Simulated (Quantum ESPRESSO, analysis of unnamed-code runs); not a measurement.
# C (Fd-3m):N_C, the line between charges +1/0 (Quantum ESPRESSO), part 2 of 2

How strongly does a change of charge (+1/0) at N_C couple to the lattice of C (Fd-3m)? Model: a cell of 64 host atoms with 1 C taken out and 1 N put in.

Quantum ESPRESSO 7.5; Quantum ESPRESSO plane-wave DFT, LDA, GBRV 1.5 LDA potentials; two charge states of a defect supercell and the line between their minima.

So far: Starting point; Relaxation at charge +1.

## Step 3: Relaxation at charge 0

Level of this step: Quantum ESPRESSO plane-wave DFT, LDA, GBRV 1.5 LDA potentials; relaxation of all atoms of a defect supercell at fixed charge in a uniform background (Quantum ESPRESSO).

The state with one electron more starts from the ideal cell with other random displacements.

The input, pw.in:

```
&CONTROL
  calculation = 'relax'
  prefix = 'pwscf'
  outdir = './tmp'
  pseudo_dir = './pseudo'
  tprnfor = .true.
  disk_io = 'low'
  nstep = 90
  forc_conv_thr = 0.00047
  etot_conv_thr = 0.0001
/
&SYSTEM
  ibrav = 0
  A = 7.06415252
  nat = 64
  ntyp = 2
  ecutwfc = 45
  ecutrho = 360
  nbnd = 137
  occupations = 'smearing'
  smearing = 'fd'
  degauss = 0.00073499
  nspin = 2
  starting_magnetization(1) = 0.125
  starting_magnetization(2) = 0.1
  tot_magnetization = 1
  nosym = .true.
/
&ELECTRONS
  conv_thr = 6d-08
  electron_maxstep = 100
  mixing_beta = 0.3
/
&IONS
  ion_dynamics = 'bfgs'
/
ATOMIC_SPECIES
C     12.0110 c_lda_v1.2.uspp.F.UPF
N     14.0070 n_lda_v1.2.uspp.F.UPF
CELL_PARAMETERS alat
   1.0000000003    0.0000000000    0.0000000000
   0.0000000000    1.0000000003    0.0000000000
   0.0000000000    0.0000000000    1.0000000003
ATOMIC_POSITIONS alat
C      0.0020521509   -0.0002987798    0.0011506345
C      0.0016593138    0.2517649346    0.2519564629
[... 13 atom lines left out ...]
C      0.3748099816    0.3749702094    0.6219213637
[... 6 atom lines left out ...]
C      0.3751019215    0.6248864796    0.3750815391
[... 4 atom lines left out ...]
C      0.2531010234    0.7490156278    0.5016386705
[... 9 atom lines left out ...]
C      0.6237697208    0.3736516462    0.3784031790
[... 18 atom lines left out ...]
N      0.5010691748    0.5039726121    0.5012569923
[... 3 atom lines left out ...]
C      0.6242114798    0.6235587693    0.6263522659
[... 2 atom lines left out ...]
C      0.8725548679    0.8752470686    0.6225561539
K_POINTS gamma
```

On the command line:

```console
$ OMP_NUM_THREADS=1 mpirun -n 4 pw.x -in pw.in > pw.out
```

The log of the run:

```text
[shortened: banners, details of potentials and solvers, and blank lines are left out]
[banner, memory and clock lines left out]
     gamma-point specific algorithms are used
     bravais-lattice index     =            0
     lattice parameter (alat)  =      13.3493  a.u.
     unit-cell volume          =    2378.9034 (a.u.)^3
     number of atoms/cell      =           64
     number of atomic types    =            2
     number of electrons       =       257.00 (up: 129.00, down: 128.00)
     number of Kohn-Sham states=          137
     kinetic-energy cutoff     =      45.0000  Ry
     charge density cutoff     =     360.0000  Ry
     scf convergence threshold =      6.0E-08
     mixing beta               =       0.3000
     number of iterations used =            8  plain     mixing
     energy convergence thresh.=      1.0E-04
     force convergence thresh. =      4.7E-04
     Exchange-correlation= SLA  PZ   NOGX NOGC
                           (   1   1   0   0   0   0   0)
     nstep                     =           90
     crystal axes: (cart. coord. in units of alat)
               a(1) = (   1.000000   0.000000   0.000000 )
               a(2) = (   0.000000   1.000000   0.000000 )
               a(3) = (   0.000000   0.000000   1.000000 )
     PseudoPot. # 1 for C  read from file:
     c_lda_v1.2.uspp.F.UPF
     Pseudo is Ultrasoft + core correction, Zval =  4.0
     PseudoPot. # 2 for N  read from file:
     n_lda_v1.2.uspp.F.UPF
     Pseudo is Ultrasoft + core correction, Zval =  5.0
     atomic species   valence    mass     pseudopotential
     C                 4.00    12.01100     C ( 1.00)
[...]
number of scf cycles    =   7
     number of bfgs steps    =   6
     energy             old  =    -745.7542538730 Ry
     energy             new  =    -745.7542866853 Ry
     CASE: energy            _new < energy            _old
     new trust radius        =       0.0016286678 bohr
[...]
ATOMIC_POSITIONS (alat)
C                0.0000357625       -0.0002680595       -0.0001067520
[...]
Self-consistent Calculation
     iteration #  1     ecut=    45.00 Ry     beta= 0.30
     total energy              =    -745.75429614 Ry
     estimated scf accuracy    <       0.00000371 Ry
     total magnetization       =     1.00 Bohr mag/cell
[...]
iteration #  6     ecut=    45.00 Ry     beta= 0.30
[...]
k = 0.0000 0.0000 0.0000 (  6075 PWs)   bands (ev):
    -8.3255  -6.7421  -5.7819  -5.7804  -5.7795  -5.6838  -5.6835  -4.4505
[...]
k = 0.0000 0.0000 0.0000 (  6075 PWs)   bands (ev):
    -8.2731  -6.6604  -5.7520  -5.7518  -5.7514  -5.6690  -5.6686  -4.4086
[...]
the spin up/dw Fermi energies are    17.4647   15.1493 ev
!    total energy              =    -745.75429582 Ry
     estimated scf accuracy    <          5.8E-10 Ry
[...]
total magnetization       =     1.00 Bohr mag/cell
     absolute magnetization    =     1.05 Bohr mag/cell
     convergence has been achieved in   6 iterations
     Forces acting on atoms (cartesian axes, Ry/au):
     atom    1 type  1   force =     0.00000302    0.00007452    0.00000748
[...]
Total force =     0.001517     Total SCF correction =     0.000023
[...]
bfgs converged in   8 scf cycles and   7 bfgs steps
[...]
End of BFGS Geometry Optimization
     Final energy             =    -745.7542958182 Ry
[...]
ATOMIC_POSITIONS (alat)
C                0.0000357625       -0.0002680595       -0.0001067520
```

Relaxation path:

```csv
step,energy less that of the first step (eV)
0,0.0000
1,-1.0324
2,-1.1796
3,-1.1950
4,-1.2006
5,-1.2021
6,-1.2025
7,-1.2026
```

The atoms that moved most (Å):

```csv
atom,dx,dy,dz,length
C38,0.040,-0.023,-0.055,0.072
C16,-0.025,-0.025,0.048,0.060
C20,0.030,0.047,0.008,0.056
C61,0.027,0.033,0.014,0.045
C23,-0.027,0.026,-0.025,0.045
C5,-0.028,-0.024,0.016,0.040
C46,0.014,-0.008,-0.037,0.040
C15,-0.032,0.019,-0.014,0.040
```

Levels next to the filling edge at the end (bands from 1, the run's own zero):

| spin | band | energy (eV) | filled by count |
| --- | --- | --- | --- |
| up | 125 | 10.812 | yes |
| up | 126 | 13.586 | yes |
| up | 127 | 13.586 | yes |
| up | 128 | 13.589 | yes |
| up | 129 | 17.035 | yes |
| up | 130 | 17.874 | no |
| up | 131 | 17.918 | no |
| up | 132 | 17.933 | no |
| up | 133 | 18.173 | no |
| up | 134 | 18.173 | no |
| down | 124 | 10.825 | yes |
| down | 125 | 10.826 | yes |
| down | 126 | 13.605 | yes |
| down | 127 | 13.606 | yes |
| down | 128 | 13.609 | yes |
| down | 129 | 17.170 | no |
| down | 130 | 17.933 | no |
| down | 131 | 17.971 | no |
| down | 132 | 17.984 | no |
| down | 133 | 18.193 | no |

First to last step the energy falls by 1.203 eV; the largest move, 0.07 Å, is that of C38.

## Step 4: Single points along the line

The straight line between the two minima reduces the change of structure to one coordinate; points past both ends test how harmonic the wells are.

R(λ) = R₀ + λ (R₁ − R₀), centre of mass held: λ = 0 is the minimum of charge 0, λ = 1 that of charge +1. One of the runs, charge +1 at λ = 0:

The input, pw.in:

```
&CONTROL
  calculation = 'scf'
  prefix = 'pwscf'
  outdir = './tmp'
  pseudo_dir = './pseudo'
  tprnfor = .true.
  disk_io = 'low'
/
&SYSTEM
  ibrav = 0
  A = 7.06415252
  nat = 64
  ntyp = 2
  ecutwfc = 45
  ecutrho = 360
  nbnd = 136
  occupations = 'smearing'
  smearing = 'fd'
  degauss = 0.00073499
  tot_charge = 1
  nosym = .true.
/
&ELECTRONS
  conv_thr = 6d-08
  electron_maxstep = 100
  mixing_beta = 0.5
  startingpot = 'file'
  startingwfc = 'file'
/
ATOMIC_SPECIES
C     12.0110 c_lda_v1.2.uspp.F.UPF
N     14.0070 n_lda_v1.2.uspp.F.UPF
CELL_PARAMETERS alat
   1.0000000003    0.0000000000    0.0000000000
   0.0000000000    1.0000000003    0.0000000000
   0.0000000000    0.0000000000    1.0000000003
ATOMIC_POSITIONS alat
C      0.0000357625   -0.0002680595   -0.0001067520
C      0.0000969658    0.2497723237    0.2499104370
[... 13 atom lines left out ...]
C      0.3713357285    0.3714603613    0.6287632168
[... 6 atom lines left out ...]
C      0.3713180899    0.6286245641    0.3715979858
[... 14 atom lines left out ...]
C      0.6294837017    0.3704655130    0.3706495903
[... 18 atom lines left out ...]
N      0.4997485470    0.5002605691    0.5004457230
[... 2 atom lines left out ...]
C      0.7493222374    0.7491075810    0.4994387755
C      0.6281036743    0.6282138857    0.6283946266
[... 2 atom lines left out ...]
C      0.8749921650    0.8747376405    0.6251207034
K_POINTS gamma
```

The log of the run:

```text
[shortened: banners, details of potentials and solvers, and blank lines are left out]
[banner, memory and clock lines left out]
     gamma-point specific algorithms are used
     bravais-lattice index     =            0
     lattice parameter (alat)  =      13.3493  a.u.
     unit-cell volume          =    2378.9034 (a.u.)^3
     number of atoms/cell      =           64
     number of atomic types    =            2
     number of electrons       =       256.00
     number of Kohn-Sham states=          136
     kinetic-energy cutoff     =      45.0000  Ry
     charge density cutoff     =     360.0000  Ry
     scf convergence threshold =      6.0E-08
     mixing beta               =       0.5000
     number of iterations used =            8  plain     mixing
     Exchange-correlation= SLA  PZ   NOGX NOGC
                           (   1   1   0   0   0   0   0)
     crystal axes: (cart. coord. in units of alat)
               a(1) = (   1.000000   0.000000   0.000000 )
[...]
The initial density is read from file :
     ./tmp/pwscf.save/charge-density
     Self-consistent Calculation
     iteration #  1     ecut=    45.00 Ry     beta= 0.50
     total energy              =    -746.91073606 Ry
     estimated scf accuracy    <       0.29577101 Ry
     iteration #  2     ecut=    45.00 Ry     beta= 0.50
[...]
total energy              =    -747.00232749 Ry
     estimated scf accuracy    <       0.00000052 Ry
     iteration #  8     ecut=    45.00 Ry     beta= 0.50
[...]
k = 0.0000 0.0000 0.0000 (  6075 PWs)   bands (ev):
    -8.4483  -6.8885  -5.7838  -5.7764  -5.7739  -5.6281  -5.6278  -4.4406
[...]
the Fermi energy is    15.1575 ev
!    total energy              =    -747.00232767 Ry
     estimated scf accuracy    <       0.00000005 Ry
[...]
convergence has been achieved in   8 iterations
     Forces acting on atoms (cartesian axes, Ry/au):
     atom    1 type  1   force =     0.00002542    0.00003125   -0.00003494
[...]
Total force =     0.136096     Total SCF correction =     0.000373
```

Energies over each state's relaxed minimum (eV):

```
   λ  Q (amu½ Å)  charge +1  charge 0
-0.4      -0.115     0.2670    0.0199
   0       0.000     0.1379    0.0000
 0.5       0.144     0.0349    0.0309
   1       0.289     0.0000    0.1258
 1.4       0.404     0.0233    0.2494
```

## Step 5: Configuration-coordinate diagram

Each curve is fitted by a parabola E = ½ Ω² Q² through its minimum; S = relaxation energy / ħΩ.

ΔQ = 0.289 amu½ Å, ΔR = 0.083 Å, modal mass 12.0 amu.

| state | ħΩ (meV) | relaxation energy (eV) | S | largest miss (meV) |
| --- | --- | --- | --- | --- |
| charge +1 | 117.1 | 0.138 | 1.18 | 1.4 |
| charge 0 | 112.9 | 0.126 | 1.11 | 1.1 |

## Step 6: Summary of results

```json
{"ΔQ": "0.29 amu½ Å", "relaxation energy of charge plus 1": "0.14 eV", "relaxation energy of charge 0": "0.13 eV", "Huang–Rhys factor of charge 0": "1.1"}
```

What this shows: The change of charge moves the atoms by ΔQ = 0.29 amu½ Å, and the cell's lattice takes up 0.14 eV (charge +1) and 0.13 eV (charge 0). From the minimum of charge 0 to that of charge +1 the largest moves are 0.03 to 0.05 Å, by 4 C atoms, 1.6 Å from the defect's centre. These are differences at fixed charge from uncorrected cell energies; ions beyond the cell can't answer, so in an ionic host they are too small. No level is placed here, since that needs the host's edges and a correction. Limits: one start from small random displacements, which can miss a deeper distorted minimum; one cell of 64 atoms at the zone centre, images 7.1 Å apart; that one point can miss the host's band edges, so a level near an edge may be bound by the sampling alone; LDA makes the gap too small and tends to spread out bound carriers.

[Logs are printed without paths, hosts, clocks, repeated set-up lines and the standing remarks that a program may print on its own settings, such as how far it seeks lower states.]

[Hosts, paths, dates, database ids (printed as entryN), source tags and the programs' standing remarks are cut or masked in the printed files.]
